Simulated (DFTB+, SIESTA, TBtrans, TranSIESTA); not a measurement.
## Transport through 1,2-ethanediamine between two Cu chains (relaxed at zero bias, lead layers held)

Aim: how much does the transmission of 1,2-ethanediamine between two Cu chains (relaxed at zero bias, lead layers held) hang on the level of theory, and what does each level cost? The current runs along the third cell vector; the first and last atoms are layers of the leads.

Program: SIESTA 5.4.2, TranSIESTA 5.4.2, TBtrans 5.4.2, DFTB+ 25.1 and DFTB+ 25.1, with a numpy script. Level of theory: PBE, numerical atomic orbitals (DZP), PseudoDojo norm-conserving files converted to PSML; other levels are named step by step, in the first sound run; inputs show where later runs differ. Results are calculated unless marked as measured.

In doubt: a PseudoDojo file used here is known to give poor structures and forces, which bears on pressures, cells, forces and phonons.

### Step 1. The starting structure

The cell holds 24 atoms: 12 Cu, 2 N, 8 H and 2 C. Cell: a = 9.000 Å, b = 9.000 Å, c = 32.763 Å, α = 90.0°, β = 90.0°, γ = 90.0°. Regions: left electrode layer, 4 atoms (4 Cu); scattering region, 16 atoms (4 Cu, 2 N, 8 H and 2 C); right electrode layer, 4 atoms (4 Cu). Vacuum lies along a and b. The structure's axis is c.

### Step 2. Relaxation with the leads held

The cell was put together by a script, and a conductance hangs on how the channel binds, so the channel relaxes first, in a cell of fixed length. The input lists the atoms that are held; the electrode layers are among them, since they must match the electrode run.

Input file RELAX.fdf:

```
SystemLabel RELAX
NumberOfAtoms 24
NumberOfSpecies 4
%block ChemicalSpeciesLabel
  1 29 Cu
  2 7 N
  3 1 H
  4 6 C
%endblock ChemicalSpeciesLabel
LatticeConstant 1.0 Ang
%block LatticeVectors
  9.000000 0.000000 0.000000
  0.000000 9.000000 0.000000
  0.000000 0.000000 32.762800
%endblock LatticeVectors
AtomicCoordinatesFormat Ang
%block AtomicCoordinatesAndAtomicSpecies
  4.500000 4.500000 1.150000 1
  4.500000 4.500000 3.450000 1
  4.500000 4.500000 5.750000 1
  4.500000 4.500000 8.050000 1
  4.500000 4.500000 10.350000 1
  4.500000 4.500000 12.650000 1
  3.998011 4.499999 14.554969 2
  3.384309 5.313598 14.595084 3
  3.384319 3.686391 14.595090 3
  5.534601 5.381606 15.659267 3
  5.534606 3.618415 15.659277 3
  4.886078 4.500009 15.715360 4
  4.113928 4.500016 17.047440 4
  3.465390 3.618431 17.103527 3
  3.465414 5.381620 17.103528 3
  5.615685 3.686398 18.167711 3
  5.615690 5.313607 18.167723 3
  5.001992 4.500005 18.207832 2
  4.500000 4.500000 20.112800 1
  4.500000 4.500000 22.412800 1
  4.500000 4.500000 24.712800 1
  4.500000 4.500000 27.012800 1
  4.500000 4.500000 29.312800 1
  4.500000 4.500000 31.612800 1
%endblock AtomicCoordinatesAndAtomicSpecies
XC.Functional GGA
XC.Authors PBE
PAO.BasisSize DZP
PAO.EnergyShift 0.01 Ry
PAO.SplitNorm 0.15
Mesh.Cutoff 300 Ry
ElectronicTemperature 800 K
Spin non-polarized
MaxSCFIterations 100
SCF.MustConverge false
SCF.DM.Tolerance 0.0002
SCF.H.Tolerance 0.002 eV
SCF.Mixer.Method Pulay
SCF.Mixer.Weight 0.1
SCF.Mixer.History 10
WriteMullikenPop 1
%block kgrid.MonkhorstPack
  1 0 0 0.0
  0 1 0 0.0
  0 0 3 0.0
%endblock kgrid.MonkhorstPack
MD.TypeOfRun Broyden
MD.Steps 40
MD.MaxForceTol 0.05 eV/Ang
MD.MaxDispl 0.15 Ang
Geometry.Must.Converge false
WriteForces true
WriteMDXmol true
%block Geometry.Constraints
  atom [1 -- 4]
  atom [21 -- 24]
%endblock Geometry.Constraints
```

On the command line:

```
$ OMP_NUM_THREADS=1 mpirun -n 2 siesta RELAX.fdf > relax.out
```

Output:

```text
[set-up: chosen lines alone; mixer, timer, moment and ruler lines and repeats of a warning are left out throughout]
                           *  WELCOME TO SIESTA  *
reinit: Reading from file RELAX.fdf
reinit: System Label: RELAX
Semicore shell(s) with  8 electrons included in the valence for Cu
%block PAO.Basis                 # Define Basis set
# WARNING: This information might be incomplete!
Cu                    5                    # Species label, number of l-shells
 n=3   0   1                         # n, l, Nzeta
   2.152
   1.000
 n=4   0   2                         # n, l, Nzeta
   6.292      4.520
   1.000      1.000
 n=3   1   1                         # n, l, Nzeta
   2.384
   1.000
 n=4   1   1                         # n, l, Nzeta
   6.292
   1.000
 n=3   2   2                         # n, l, Nzeta
   4.057      2.474
   1.000      1.000
N                     2                    # Species label, number of l-shells
 n=2   0   2                         # n, l, Nzeta
   3.944      2.617
   1.000      1.000
 n=2   1   2 P   1                   # n, l, Nzeta, Polarization, NzetaPol
   4.781      3.167
   1.000      1.000
H                     1                    # Species label, number of l-shells
 n=1   0   2 P   1                   # n, l, Nzeta, Polarization, NzetaPol
   5.233      3.529
   1.000      1.000
C                     2                    # Species label, number of l-shells
 n=2   0   2                         # n, l, Nzeta
   4.484      3.048
   1.000      1.000
 n=2   1   2 P   1                   # n, l, Nzeta, Polarization, NzetaPol
   5.436      3.692
   1.000      1.000
%endblock PAO.Basis
siesta: System type = chain
initatomlists: Number of atoms, orbitals, and projectors:     24   320   288
redata: Spin configuration                          = none
redata: Mesh Cutoff                                 =   300.0000 Ry
redata: Max. number of SCF Iter                     =      100
Total number of electrons:   254.000000
siesta: k-grid: Number of k-points = 2
  [ 1 -- 4 ]
  [ 21 -- 24 ]
                        Begin Broyden opt. move =      0
Attempting to read DM from file... Failed...
InitMesh: MESH = 96 x 96 x 360 = 3317760
InitMesh: Mesh cutoff (required, used) =   300.000   314.456 Ry
[...]
iscf     Eharris(eV)        E_KS(eV)     FreeEng(eV)     dDmax    Ef(eV) dHmax(eV)
   scf:    1   -57320.416525   -61052.549086   -61054.058031  4.270839  1.993218135.085822
   scf:    2   -48812.739990   -58619.168130   -58619.223876  5.073961 -1.608225320.096560
   scf:    3   -62482.072250   -62852.813485   -62853.147967  1.637983 -3.628927 25.913664
   scf:    4   -62844.719558   -62870.949632   -62871.331931  0.437602 -3.956778 10.548144
   scf:    5   -62882.509796   -62879.195725   -62879.444626  0.249893 -4.116284  6.531936
   scf:    6   -62881.161060   -62880.816193   -62881.055125  0.179949 -3.909003  6.112156
   scf:    7   -62872.758943   -62878.008520   -62878.332007  0.328696 -3.581780  9.853452
   scf:    8   -62882.379823   -62880.934995   -62881.257494  0.180449 -3.391142  6.836378
   scf:    9   -62864.843209   -62874.648132   -62875.006579  0.083002 -3.315028 14.915174
   scf:   10   -62884.461485   -62882.319732   -62882.620961  0.113874 -3.355006  2.852414
   scf:   11   -62882.373273   -62882.588770   -62882.913453  0.100211 -3.236431  1.415379
   scf:   12   -62881.855277   -62882.459453   -62882.772754  0.064767 -3.241185  2.147153
[... 159 or more further cycles, with the geometry moves between them ...]
   scf:    1   -62882.755071   -62882.868205   -62883.186553  0.033361 -3.250145  0.468844
   scf:    2   -62860.617251   -62875.532201   -62875.896772  0.120361 -3.232733 12.167872
   scf:    3   -62883.176954   -62882.882449   -62883.194942  0.120784 -3.258330  0.209763
   scf:    4   -62882.879889   -62882.882885   -62883.195947  0.004931 -3.257895  0.146252
   scf:    5   -62882.882396   -62882.883335   -62883.196747  0.002459 -3.257773  0.095051
   scf:    6   -62882.882727   -62882.883110   -62883.196975  0.000900 -3.257914  0.031076
   scf:    7   -62882.881750   -62882.882463   -62883.197031  0.001187 -3.257884  0.017417
   scf:    8   -62882.882052   -62882.882263   -62883.197034  0.000452 -3.258018  0.019522
   scf:    9   -62882.883051   -62882.882667   -62883.197054  0.000563 -3.258443  0.003096
   scf:   10   -62882.882656   -62882.882662   -62883.197055  0.000078 -3.258480  0.002684
   scf:   11   -62882.882442   -62882.882553   -62883.197056  0.000241 -3.258449  0.003630
   scf:   12   -62882.882728   -62882.882641   -62883.197056  0.000145 -3.258532  0.001215
SCF Convergence by DM+H criterion
max |DM_out - DM_in|         :     0.0001450083
max |H_out - H_in|      (eV) :     0.0012153924
SCF cycle converged after 12 iterations
[...]
siesta: E_KS(eV) =           -62882.8826
[...]
Max    0.049451    constrained
[...]
outcoor: Relaxed atomic coordinates (Ang):
[...]
siesta: Final energy (eV):
siesta:  Band Struct. =   -8809.554232
siesta:       Kinetic =   29324.449709
siesta:       Hartree =   54499.503919
siesta:         Edftu =       0.000000
siesta:       Eso     =       0.000000
siesta:    Ext. field =       0.000000
siesta:         Exch. =   -7581.181838
siesta:         Corr. =    -398.476695
siesta:     Bulk bias =       0.000000
siesta:   Exch.-corr. =   -7979.658533
siesta:  Ion-electron = -138844.157149
siesta:       Ion-ion =     116.979413
siesta:       Ekinion =       0.000000
siesta: D3 dispersion =       0.000000
siesta:         Total =  -62882.882641
siesta:         Fermi =      -3.258532
siesta: Atomic forces (eV/Ang):
siesta:      1   -0.003487   -0.000001    0.014468
siesta:      2   -0.006993    0.000009   -0.074184
siesta:      3    0.005465    0.000011    0.150119
siesta:      4    0.036836   -0.000096   -0.461410
siesta:      5   -0.049451    0.000096    0.007592
siesta:      6    0.032547   -0.000197   -0.007331
siesta:      7   -0.022404   -0.011515   -0.004383
siesta:      8   -0.025697   -0.006613   -0.026435
siesta:      9   -0.019402    0.016191   -0.026890
siesta:     10    0.008324   -0.017268   -0.001361
siesta:     11    0.009824    0.013591   -0.001940
siesta:     12    0.001832    0.006450   -0.003182
siesta:     13   -0.000383   -0.009339    0.003804
siesta:     14   -0.007603    0.018328    0.001248
siesta:     15   -0.010798   -0.012110    0.002055
siesta:     16    0.027437    0.004572    0.025266
siesta:     17    0.020201   -0.015450    0.027442
siesta:     18    0.018775    0.012283    0.003291
siesta:     19   -0.032645   -0.000260    0.008165
siesta:     20    0.049408    0.000130   -0.006861
siesta:     21   -0.036889   -0.000110    0.460358
siesta:     22   -0.005459    0.000016   -0.150076
siesta:     23    0.006997    0.000009    0.074204
siesta:     24    0.003486   -0.000001   -0.014473
siesta: ----------------------------------------
siesta:    Tot   -0.000080   -0.001275   -0.000512
[...]
WARNING: BASIS_ENTHALPY and BASIS_HARRIS_ENTHALPY files are deprecated. They will be removed in future releases.
[...]
Mulliken Atomic Populations:
Atom #   charge [q] valence [e]  Species
     1    -0.003476   19.003476  Cu
     2    -0.010380   19.010380  Cu
     3    -0.005461   19.005461  Cu
     4    -0.034463   19.034463  Cu
     5    -0.110973   19.110973  Cu
     6    -0.008510   19.008510  Cu
     7     0.303737    4.696263  N
     8    -0.092570    1.092570  H
     9    -0.092470    1.092470  H
    10    -0.159349    1.159349  H
    11    -0.159356    1.159356  H
    12     0.373276    3.626724  C
    13     0.373302    3.626698  C
    14    -0.159345    1.159345  H
    15    -0.159361    1.159361  H
    16    -0.092579    1.092579  H
    17    -0.092505    1.092505  H
    18     0.303730    4.696270  N
    19    -0.008507   19.008507  Cu
    20    -0.110960   19.110960  Cu
    21    -0.034442   19.034442  Cu
    22    -0.005479   19.005479  Cu
    23    -0.010384   19.010384  Cu
    24    -0.003474   19.003474  Cu
--------------------
 Total     0.000000
[...]
Job completed
Job completed
```

Elapsed: 7.4 min, on 2 MPI ranks of Intel Xeon 6975P-C (Granite Rapids), shared host; peak memory 0.88 GiB.

The steps of the relaxation:

```csv
step,energy less that of the first step (eV)
1,0.0000
2,-0.0843
3,-0.1149
4,-0.1420
5,-0.1527
6,-0.1768
7,-0.1847
8,-0.1898
9,-0.1962
10,-0.2043
11,-0.2078
12,-0.2084
13,-0.2074
14,-0.1968
15,-0.1974
16,-0.1939
```

The atoms that moved most (Å):

```csv
atom,dx,dy,dz,length
Cu6,0.020,0.000,-0.104,0.106
Cu19,-0.020,0.000,0.104,0.106
H17,0.033,0.016,0.062,0.073
H8,-0.033,0.016,-0.062,0.073
H9,-0.034,-0.016,-0.062,0.072
H16,0.034,-0.016,0.062,0.072
N7,-0.023,0.000,-0.047,0.053
N18,0.023,0.000,0.047,0.052
```

The relaxed structure:

```xyz
24
Lattice="9.0000 0.0000 0.0000 0.0000 9.0000 0.0000 0.0000 0.0000 32.7628" Properties=species:S:1:pos:R:3
Cu    4.5000    4.5000    1.1500
Cu    4.5000    4.5000    3.4500
Cu    4.5000    4.5000    5.7500
Cu    4.5000    4.5000    8.0500
Cu    4.5185    4.5000   10.3106
Cu    4.5204    4.4999   12.5460
N     3.9755    4.5001   14.5075
H     3.3508    5.3295   14.5326
H     3.3504    3.6706   14.5330
H     5.5344    5.3973   15.6215
H     5.5345    3.6028   15.6216
C     4.8720    4.5000   15.7011
C     4.1280    4.5001   17.0617
H     3.4655    3.6027   17.1412
H     3.4656    5.3973   17.1413
H     5.6495    3.6707   18.2297
H     5.6492    5.3296   18.2302
N     5.0246    4.4998   18.2552
Cu    4.4796    4.4998   20.2166
Cu    4.4815    4.5000   22.4520
Cu    4.5000    4.5000   24.7128
Cu    4.5000    4.5000   27.0128
Cu    4.5000    4.5000   29.3128
Cu    4.5000    4.5000   31.6128
```

Numbers from this step:

```
free energy                            : -62883.1971 eV
Fermi energy                           : -3.259 eV
orbitals                               : 320
largest force component on a free atom : 0.04945 eV/Å
geometry steps                         : 17
```

The path lists 16 of the run's 17 geometries; the energy of the last one is missing from the table. From the first geometry to the last the energy changes by -0.188 eV.

### Step 3. Bulk run of the lead

This step: PBE, numerical atomic orbitals (DZP), PseudoDojo norm-conserving files converted to PSML; periodic bulk run (SIESTA 5.4.2).

System of this step: principal layer of the lead. The cell holds 4 atoms: 4 Cu. Its edges and angles: a = 9.000 Å, b = 9.000 Å, c = 9.200 Å, α = 90.0°, β = 90.0°, γ = 90.0°. Vacuum lies along a and b. The structure's axis is c.

First the electrode alone: a periodic run of one principal layer, saved for the self-energies. Its Fermi level is the reference for all that follows.

Input file ELEC.fdf:

```
SystemLabel ELEC
NumberOfAtoms 4
NumberOfSpecies 4
%block ChemicalSpeciesLabel
  1 29 Cu
  2 7 N
  3 1 H
  4 6 C
%endblock ChemicalSpeciesLabel
LatticeConstant 1.0 Ang
%block LatticeVectors
  9.000000 0.000000 0.000000
  0.000000 9.000000 0.000000
  0.000000 0.000000 9.200000
%endblock LatticeVectors
AtomicCoordinatesFormat Ang
%block AtomicCoordinatesAndAtomicSpecies
  4.500000 4.500000 1.150000 1
  4.500000 4.500000 3.450000 1
  4.500000 4.500000 5.750000 1
  4.500000 4.500000 8.050000 1
%endblock AtomicCoordinatesAndAtomicSpecies
XC.Functional GGA
XC.Authors PBE
PAO.BasisSize DZP
PAO.EnergyShift 0.01 Ry
PAO.SplitNorm 0.15
Mesh.Cutoff 300 Ry
ElectronicTemperature 300 K
Spin non-polarized
MaxSCFIterations 200
SCF.MustConverge true
SCF.DM.Tolerance 0.0001
SCF.H.Tolerance 0.001 eV
SCF.Mixer.Method Pulay
SCF.Mixer.Weight 0.1
SCF.Mixer.History 10
WriteMullikenPop 1
%block kgrid.MonkhorstPack
  1 0 0 0.0
  0 1 0 0.0
  0 0 34 0.0
%endblock kgrid.MonkhorstPack
Diag.ParallelOverK true
TS.HS.Save true
TS.DE.Save true
```

On the command line:

```
$ OMP_NUM_THREADS=1 mpirun -n 2 siesta ELEC.fdf > dzp.lead.out
```

Output:

```text
[set-up: chosen lines alone; mixer, timer, moment and ruler lines and repeats of a warning are left out throughout]
                           *  WELCOME TO SIESTA  *
reinit: Reading from file ELEC.fdf
reinit: System Label: ELEC
Semicore shell(s) with  8 electrons included in the valence for Cu
%block PAO.Basis                 # Define Basis set
# WARNING: This information might be incomplete!
Cu                    5                    # Species label, number of l-shells
 n=3   0   1                         # n, l, Nzeta
   2.152
   1.000
 n=4   0   2                         # n, l, Nzeta
   6.292      4.520
   1.000      1.000
 n=3   1   1                         # n, l, Nzeta
   2.384
   1.000
 n=4   1   1                         # n, l, Nzeta
   6.292
   1.000
 n=3   2   2                         # n, l, Nzeta
   4.057      2.474
   1.000      1.000
N                     2                    # Species label, number of l-shells
 n=2   0   2                         # n, l, Nzeta
   3.944      2.617
   1.000      1.000
 n=2   1   2 P   1                   # n, l, Nzeta, Polarization, NzetaPol
   4.781      3.167
   1.000      1.000
H                     1                    # Species label, number of l-shells
 n=1   0   2 P   1                   # n, l, Nzeta, Polarization, NzetaPol
   5.233      3.529
   1.000      1.000
C                     2                    # Species label, number of l-shells
 n=2   0   2                         # n, l, Nzeta
   4.484      3.048
   1.000      1.000
 n=2   1   2 P   1                   # n, l, Nzeta, Polarization, NzetaPol
   5.436      3.692
   1.000      1.000
%endblock PAO.Basis
siesta: System type = chain
initatomlists: Number of atoms, orbitals, and projectors:      4    76    72
redata: Spin configuration                          = none
redata: Mesh Cutoff                                 =   300.0000 Ry
redata: Max. number of SCF Iter                     =      200
Total number of electrons:    76.000000
siesta: k-grid: Number of k-points = 18
Attempting to read DM from file... Failed...
InitMesh: MESH = 96 x 96 x 96 = 884736
InitMesh: Mesh cutoff (required, used) =   300.000   300.932 Ry
[...]
iscf     Eharris(eV)        E_KS(eV)     FreeEng(eV)     dDmax    Ef(eV) dHmax(eV)
   scf:    1   -19838.707568   -20368.252392   -20368.342518  3.930842  2.111068 64.709435
   scf:    2   -20708.930567   -20613.249178   -20613.274508  2.575127 -2.238460 11.934539
   scf:    3   -20624.153471   -20620.065140   -20620.099231  0.555584 -3.293905  4.320359
   scf:    4   -20620.841127   -20620.952498   -20620.973002  0.308820 -3.961598  0.458748
   scf:    5   -20620.988321   -20620.972060   -20620.995134  0.026829 -4.016290  0.362494
   scf:    6   -20620.968282   -20620.978422   -20621.004449  0.040025 -3.955990  0.177602
   scf:    7   -20620.981569   -20620.980309   -20621.005911  0.011518 -3.995201  0.047611
   scf:    8   -20620.980934   -20620.980752   -20621.006004  0.005335 -4.007309  0.025676
   scf:    9   -20620.980467   -20620.980633   -20621.006044  0.002329 -4.002923  0.005036
mix: Pulay -- inversion failed, > SVD [rank/size] 4 / 8
   scf:   10   -20620.980690   -20620.980662   -20621.006045  0.000399 -4.003774  0.000629
   scf:   11   -20620.980663   -20620.980663   -20621.006045  0.000002 -4.003767  0.000633
SCF Convergence by DM+H criterion
max |DM_out - DM_in|         :     0.0000016138
max |H_out - H_in|      (eV) :     0.0006332207
SCF cycle converged after 11 iterations
[...]
siesta: E_KS(eV) =           -20620.9807
[...]
Max    0.000000    constrained
[...]
siesta: Final energy (eV):
siesta:  Band Struct. =   -2852.588352
siesta:       Kinetic =    9535.996675
siesta:       Hartree =   17381.178001
siesta:         Edftu =       0.000000
siesta:       Eso     =       0.000000
siesta:    Ext. field =       0.000000
siesta:         Exch. =   -2416.901251
siesta:         Corr. =    -123.381536
siesta:     Bulk bias =       0.000000
siesta:   Exch.-corr. =   -2540.282787
siesta:  Ion-electron =  -44524.673888
siesta:       Ion-ion =    -473.198664
siesta:       Ekinion =       0.000000
siesta: D3 dispersion =       0.000000
siesta:         Total =  -20620.980663
siesta:         Fermi =      -4.003767
[...]
WARNING: BASIS_ENTHALPY and BASIS_HARRIS_ENTHALPY files are deprecated. They will be removed in future releases.
[...]
Mulliken Atomic Populations:
Atom #   charge [q] valence [e]  Species
     1    -0.000000   19.000000  Cu
     2     0.000000   19.000000  Cu
     3    -0.000000   19.000000  Cu
     4     0.000000   19.000000  Cu
--------------------
 Total     0.000000
[...]
Job completed
Job completed
```

Wall time 12 s (2 MPI ranks); peak memory 0.49 GiB.

This step gave:

```
free energy                                    : -20621.0060 eV
Fermi energy                                   : -4.004 eV
orbitals                                       : 76
largest coupling past the next principal layer : 0 eV
```

SIESTA lists orbital radii in bohr. The longest on the lead's atoms, 6.29 bohr, is 3.33 Å, so two such orbitals overlap up to 6.66 Å; the nearest atoms of layers two apart are 11.50 Å apart. The projectors of the pseudopotentials let the Hamiltonian reach a little farther than the overlap.

A principal layer may touch only the next one. The stored Hamiltonian has no element past the next layer.

[end of part 1 of 6]

[Logs are printed without paths, hosts, clocks, repeated set-up lines and the standing remarks that a program may print on its own settings, such as how far it seeks lower states.]

[Hosts, paths, dates, database ids (printed as entryN), source tags and the programs' standing remarks are cut or masked in the printed files.]

[The hand estimate by Mott's formula is printed only where it lies within 25 % of the full integral.]
